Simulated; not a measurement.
# ZrN/CaO/ZrN: predicting the conductance of a thicker barrier

**Method.** Plane waves with PAW datasets, PBE. Interfaces are relaxed in a short slab (with D3(BJ) where the barrier is layered), set between ideal electrode layers that go on as semi-infinite leads, and the zero-bias conductance G at 300 K comes from T(E) on a typed mesh. The error is the largest of the program's estimates from energy step, mesh, the leads' potential steps and neutrality; its separate bound for narrow resonances between the energies solved isn't counted and can be far larger. The lower electrode is ZrN (rock salt 001), the upper ZrN (rock salt 001) and the barrier CaO (rock salt 001), on a net of side 3.334 Å; d is the distance between the electrodes' last planes.

The runs shown:

| planes in the barrier | d (Å) | G (S/m²) | error (%) | lead step (meV) |
| --- | --- | --- | --- | --- |
| 2 | 7.28 | 3.05e13 | 4 | 5 |
| 3 | 9.72 | 7.47e12 | 7 | 6 |
| 4 | 12.15 | 1.98e12 | 12 | 5 |
| 6 | 17.02 | 1.90e11 | 23 | 4 |
| 7 | 19.46 | 6.37e10 | 30 | 4 |

**Question.** A further run has 8 planes, d = 21.90 Å. Fit G ∝ exp(−βd) to the rows shown and predict its conductance.

Working: Take y = ln G: 31.05, 29.64, 28.32, 25.97 and 24.88. The means are d = 13.13 Å and y = 27.97; Σ(Δd Δy) = −51.42 and Σ(Δd)² = 102.01, so the slope is −0.504 Å⁻¹ (β = 0.504 Å⁻¹). At d = 21.90 Å, y = 27.97 − 0.504 × 8.77 = 23.55, or G = 1.69e10 S/m².

Check: The run gave 2.20e10 S/m², with an error estimate of 38 % and a lead step of 4 meV. The prediction is 0.766 times that, too low by 23 %. That lies within the runs' own error estimates, carried through the fit.

Caveats: The interfaces are ideal, one cell wide, strained to a common net and relaxed from one registry with their symmetry kept. PBE's gaps are too small, so true decay constants are likely larger where the Fermi level lies deep in a gap. No spin-orbit coupling, phonons, disorder or image charges enter. The rows shown are chosen by tests on error estimates (under 100 to 120 %), lead steps (under 150 meV, though the program warns over 25), intact interfaces and, for fits, a steady trend in the rows shown; the data set holds 414 series of this kind, and not all pass.

Measured cost of this study's runs, whether or not they are used above (PBE, cutoff 420 eV), all on 8 threads of Arm Neoverse V2, shared host:

| run | formula | atoms | k-mesh | wall time |
| --- | --- | --- | --- | --- |
| cell relaxation | ZrN | 4 | 10×10×7 | 2.3 s |
| relaxation of atoms | CaZr2N2O | 24 | 8×8×1 | 70 s |
| SCF and transmission | CaZr12N12O | 52 | 8×8×1 | 3.5 min |
| SCF and transmission | CaZr8N8O | 54 | 8×8×1 | 4.9 min |
| SCF and transmission | CaZr6N6O | 56 | 8×8×1 | 4.2 min |
| SCF and transmission | CaZr4N4O | 60 | 8×8×1 | 6.8 min |
| SCF and transmission | Ca7Zr24N24O7 | 62 | 8×8×1 | 7.3 min |
| SCF and transmission | CaZr3N3O | 64 | 8×8×1 | 8.6 min |
